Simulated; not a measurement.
**linear Sc chain, moments started antiparallel under tension and compression**

The cell holds 2 atoms: 2 Sc. Cell: a = 7.500 Å, b = 7.500 Å, c = 5.522 Å, α = 90.0°, β = 90.0°, γ = 90.0°. Vacuum lies along a and b. The structure's axis is c.

```
Sc
1.0
     7.50000    0.00000    0.00000
     0.00000    7.50000    0.00000
     0.00000    0.00000    5.52165
Sc
2
Direct
  0.50000 0.50000 0.00000
  0.50000 0.50000 0.50000
```

```
method                           : DFT PBE, plane waves, PAW; relaxation of a chain's period (and 2 further levels or steps)
program                          : unnamed code
settings of one run              : cutoff 420 eV, 1×1×13 k-mesh, Fermi-Dirac occupations, smearing width 0.05 eV, collinear spin, starting moments 1 -1 μB
cost                             : 11 runs, 8.4 min in all on 4 threads of Arm Neoverse V2, shared host (the runs of this entry)
notes                            : In doubt: warnings of the run leave room for a lower electronic state (in some of the runs), so energies may not be the lowest and differences between runs may mislead. Values taken over the cell’s volume include its vacuum. The program’s warnings: cell relax basis refresh and seeded moment not kept. No search over magnetic orders was made; another may lie lower.
relaxed cell length              : 5.522 Å
conductance at period × 0.88     : 4.00 G₀
conductance at period × 1.0      : 4.00 G₀
conductance at period × 1.13     : 2.70 G₀
conductance at period × 1.3      : 0.421 G₀
absolute moment at period × 0.88 : 0 μB
absolute moment at period × 1.0  : 0 μB
absolute moment at period × 1.3  : 2.39 μB
```

In these runs no moment survives at the shortest period, and one is present from a factor of 1.08 on: longer bonds narrow the bands, which favours exchange splitting. The conductance goes from 4.00 G₀ at the shortest period to 0.421 G₀ at the longest, while the magnetic state changes too.

[Logs are printed without paths, hosts, clocks, repeated set-up lines and the standing remarks that a program may print on its own settings, such as how far it seeks lower states.]

[Hosts, paths, dates, database ids (printed as entryN), source tags and the programs' standing remarks are cut or masked in the printed files.]
